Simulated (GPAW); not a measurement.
# Ballistic transport through a W chain with one Na atom in line, cheap and dear, part 2 of 2

Aim: T(E), conductance and thermopower of a W chain with one Na atom in line, and what cheaper settings cost in accuracy.

GPAW 26.7.0; GPAW LCAO, PAW setups; Landauer transmission from Green's functions with principal layers (ASE), zero bias.

So far, transmission at the Fermi level (one spin): step 2 (GPAW, dzp, PBE, GPAW) 0.472; step 3 (basis szp(dzp), PBE, GPAW) 0.477; step 4 (basis sz(dzp), PBE, GPAW) 0.460; step 5 (LDA) 0.482.

## Step 8: Density threshold 0.001: conv = 0.001

The Hamiltonian is taken from the last density. The density threshold is one of the tests that end the cycle; the energy must settle too, so a loose value may not be the test that decides.

This step: GPAW LCAO, PAW setups; Landauer transmission from Green's functions with principal layers (ASE), zero bias (GPAW 26.7.0).

run.py reads:

```python
import json
import numpy as np
from ase import Atoms
from ase.transport.calculators import TransportCalculator
from gpaw import GPAW, FermiDirac
from gpaw.lcao.tools import get_lcao_hamiltonian
from scipy.linalg import eigh

# The junction with lead layers at both ends, along the third cell vector
device = Atoms(
    ['W', 'W', 'W', 'W', 'W', 'W', 'W', 'Na', 'W', 'W', 'W', 'W', 'W', 'W', 'W'],
    positions=[
        [4.50000, 4.50000, 1.12500],
        [4.50000, 4.50000, 3.37500],
        [4.50000, 4.50000, 5.62500],
        [4.50000, 4.50000, 7.87500],
        [4.50000, 4.50000, 10.12500],
        [4.50000, 4.50000, 12.37500],
        [4.50000, 4.50000, 14.62500],
        [4.50000, 4.50000, 17.27130],
        [4.50000, 4.50000, 19.91760],
        [4.50000, 4.50000, 22.16760],
        [4.50000, 4.50000, 24.41760],
        [4.50000, 4.50000, 26.66760],
        [4.50000, 4.50000, 28.91760],
        [4.50000, 4.50000, 31.16760],
        [4.50000, 4.50000, 33.41760]],
    cell=[[9.0, 0.0, 0.0], [0.0, 9.0, 0.0], [0.0, 0.0, 34.5426]],
    pbc=True)

# One principal layer of the lead: the first 5 atoms of the device
lead = Atoms(
    ['W', 'W', 'W', 'W', 'W'],
    positions=[
        [4.50000, 4.50000, 1.12500],
        [4.50000, 4.50000, 3.37500],
        [4.50000, 4.50000, 5.62500],
        [4.50000, 4.50000, 7.87500],
        [4.50000, 4.50000, 10.12500]],
    cell=[[9.0, 0.0, 0.0], [0.0, 9.0, 0.0], [0.0, 0.0, 11.25]],
    pbc=True)

settings = dict(mode='lcao', basis='dzp', xc='PBE', h=0.2,
                occupations=FermiDirac(0.1), maxiter=250,
                mixer=dict(beta=0.1, nmaxold=8, weight=100.0),
                convergence=dict(density=0.001))
energies = np.arange(-2, 2 + 1e-9, 0.05)
eta = 0.0001
n1, n2 = 1, 1
# k and -k transmit alike, so half of the mesh across the current serves
mesh = [(i, j) for i in range(n1) for j in range(n2) if (i, j) <= (-i % n1, -j % n2)]
weights = np.array([1 if (i, j) == (-i % n1, -j % n2) else 2 for i, j in mesh]) / (n1 * n2)

# [... helper functions left out ...]
fermi_lead = ground_state(lead, (1, 1, 10), 'lead.txt')
fermi_device = ground_state(device, (1, 1, 3), 'device.txt')
# [... loop over the mesh left out, but for ...]
        # Shift the lead onto the potential of the device's first layer
        shift = ((H[:, 0, 0] - H0[:, 0, 0]) / S0[0, 0]).real.mean()
# [...]
kT = 8.617333e-5 * 300
bias = [0.1, 0.2, 0.5, 1.0, 1.5, 2.0]
# [... integrals and printing left out ...]
```

Command:

```console
OMP_NUM_THREADS=1 OPENBLAS_NUM_THREADS=1 python run.py
```

What it wrote:

```text
basis functions: device 423, principal layer 145
Fermi level: lead -2.6610 eV, device -2.5897 eV; lead shifted by -0.0108 eV
largest coupling past the next layer 7.88e-06 eV, largest misfit of the first layer 0.070 eV
  E-E_F (eV)   T (one spin)  [channel counts left out]
    -2.000    2.7608e-01
    -1.950    2.8609e-01
    -1.900    2.9443e-01
    -1.850    3.0111e-01
    -1.800    3.0618e-01
    -1.750    3.1052e-01
    -1.700    3.1143e-01
    -1.650    3.1180e-01
    -1.600    3.1074e-01
    -1.550    3.0842e-01
    -1.500    3.0513e-01
    -1.450    3.0130e-01
    -1.400    2.9738e-01
    -1.350    2.9387e-01
    -1.300    2.9123e-01
    -1.250    2.8991e-01
[...]
1.650    2.6190e+00
     1.700    7.1384e-01
     1.750    6.8509e-01
     1.800    6.8973e-01
     1.850    6.9426e-01
     1.900    6.9884e-01
     1.950    7.0365e-01
     2.000    7.0897e-01
conductance at 300 K: 0.4781 G0 a cell; thermopower -2.079 uV/K
current from the zero-bias T(E) at 0.1 V: 3.7054 uA
current from the zero-bias T(E) at 0.2 V: 7.4174 uA
current from the zero-bias T(E) at 0.5 V: 18.65 uA
current from the zero-bias T(E) at 1.0 V: 37.837 uA
current from the zero-bias T(E) at 1.5 V: 57.315 uA
current from the zero-bias T(E) at 2.0 V: 76.66 uA
```

The job ended after 4.7 min (1 thread of Arm Neoverse N1, shared host; peak memory 1.4 GiB).

Numbers from this step:

| Quantity | Value |
| --- | --- |
| conductance | 0.4781 G₀ |
| largest coupling past the next principal layer | 7.88e-6 eV |
| largest misfit of the first principal layer | 0.07029 eV |
| shift that aligns the lead | -0.01083 eV |
| transmission at the Fermi level (one spin) | 0.4776 |

One spin. The transmission, zone mean by energy, zero at the Fermi level:

| energy (eV) | transmission, zone mean |
| --- | --- |
| -2.00 | 0.276 |
| -1.90 | 0.294 |
| -1.80 | 0.306 |
| -1.70 | 0.311 |
| -1.55 | 0.308 |
| -1.45 | 0.301 |
| -1.35 | 0.294 |
| -1.25 | 0.290 |
| -1.15 | 0.292 |
| -1.05 | 0.303 |
| -0.90 | 0.332 |
| -0.80 | 0.358 |
| -0.70 | 0.384 |
| -0.60 | 0.408 |
| -0.50 | 0.426 |
| -0.40 | 0.439 |
| -0.25 | 0.453 |
| -0.15 | 0.461 |
| -0.05 | 0.471 |
| 0.00 | 0.478 |
| 0.05 | 0.485 |
| 0.15 | 0.502 |
| 0.25 | 0.522 |
| 0.40 | 0.556 |
| 0.50 | 0.578 |
| 0.60 | 0.600 |
| 0.70 | 0.621 |
| 0.80 | 0.642 |
| 0.90 | 0.664 |
| 1.05 | 0.704 |
| 1.15 | 0.742 |
| 1.25 | 0.794 |
| 1.35 | 0.861 |
| 1.45 | 0.948 |
| 1.55 | 1.14 |
| 1.65 | 2.62 |
| 1.70 | 0.714 |
| 1.80 | 0.690 |
| 1.90 | 0.699 |
| 2.00 | 0.709 |

Not self-consistent under bias; the bias window is split evenly. Current through one cell, from the zero-bias transmission against bias:

| bias (V) | current through one cell, from the zero-bias transmission (μA) |
| --- | --- |
| 0.100 | 3.71 |
| 0.200 | 7.42 |
| 0.500 | 18.6 |
| 1.000 | 37.8 |
| 1.500 | 57.3 |
| 2.000 | 76.7 |

Table of transmission of the three most open eigenchannels by energy, zero at the Fermi level:

| energy (eV) | channel 1 | channel 2 | channel 3 |
| --- | --- | --- | --- |
| -2.000 | 0.275 | 4.7e-4 | 4.7e-4 |
| -1.800 | 0.305 | 6.8e-4 | 6.8e-4 |
| -1.600 | 0.309 | 9.8e-4 | 9.8e-4 |
| -1.400 | 0.294 | 0.00135 | 0.00135 |
| -1.200 | 0.287 | 0.00173 | 0.00173 |
| -1.000 | 0.306 | 0.00213 | 0.00213 |
| -0.800 | 0.352 | 0.00262 | 0.00262 |
| -0.600 | 0.400 | 0.00335 | 0.00335 |
| -0.400 | 0.429 | 0.00454 | 0.00454 |
| -0.200 | 0.443 | 0.00641 | 0.00641 |
| 0.000 | 0.459 | 0.00905 | 0.00905 |
| 0.200 | 0.487 | 0.0123 | 0.0123 |
| 0.400 | 0.524 | 0.0157 | 0.0157 |
| 0.600 | 0.560 | 0.0198 | 0.0198 |
| 0.800 | 0.588 | 0.0264 | 0.0264 |
| 1.000 | 0.609 | 0.0399 | 0.0399 |
| 1.200 | 0.627 | 0.0695 | 0.0695 |
| 1.400 | 0.644 | 0.126 | 0.126 |
| 1.600 | 0.669 | 0.412 | 0.412 |
| 1.800 | 0.689 | 4.1e-4 | 1.5e-7 |
| 2.000 | 0.709 | 3.0e-4 | 3.1e-8 |

The conductance, 0.478 G₀, lies 1.1 % above that of the dzp run.

## Step 9: Another change of settings

A last run, with other settings again.

Changes to run.py since step 8:

```diff
@@ -42,6 +42,6 @@
 
-settings = dict(mode='lcao', basis='dzp', xc='PBE', h=0.2,
-                occupations=FermiDirac(0.1), maxiter=250,
+settings = dict(mode='lcao', basis='cc-pVDZ', xc='PBE', h=0.2,
+                occupations=FermiDirac(0.1), maxiter=50,
                 mixer=dict(beta=0.1, nmaxold=8, weight=100.0),
-                convergence=dict(density=0.001))
+                convergence=dict(density=0.0001))
 energies = np.arange(-2, 2 + 1e-9, 0.05)
```

What it wrote:

```text
FileNotFoundError: Could not find required basis set file "W.cc-pVDZ.basis".
```

It took 1.2 s on 1 thread; peak memory 0.1 GiB.

The input was rejected at the start.

The program's message: “FileNotFoundError: Could not find required basis set file "W.cc-pVDZ.basis".”

The change that led to it: basis = "cc-pVDZ".

## Step 10: Results

```yaml
conductance: 0.473 G₀
transmission_at_the_fermi_level_mean_of_the_spins: 0.472
```

What this shows: In the dzp basis the junction conducts 0.473 G₀ at 300 K, with T = 0.472 a spin at the Fermi level; the sz basis reaches that conductance within 10 %. At the Fermi level the three most open eigenchannels pass 0.45, 0.0090 and 0.0090. Measured against the first run (dzp), the nearest curve is that of szp (r.m.s. 0.062) and the farthest that of dzp-LDA (0.23). Over the compared runs wall time goes from 161 s (sz) to 350 s (dzp-LDA), on a shared host. The geometry was built from estimated bond lengths and not relaxed, so the numbers describe this model structure. The run had no spin polarisation, so a magnetic state, which chains and small molecules with open shells often have, wasn't tested. Spin-orbit coupling is left out, which matters for the heavy atoms here. An evenly spaced straight chain is an idealisation: free chains tend to dimerise, zigzag or, where a band edge lies near the Fermi level, turn magnetic. The currents use the zero-bias T(E) throughout, which holds only while the bias is small against the distance to the nearest feature. The thermopower isn't quoted: it samples T(E) farther from the Fermi level than the conductance does, and the energy grid wasn't tested for it.

[Logs are printed without paths, hosts, clocks, repeated set-up lines and the standing remarks that a program may print on its own settings, such as how far it seeks lower states.]

[Hosts, paths, dates, database ids (printed as entryN), source tags and the programs' standing remarks are cut or masked in the printed files.]
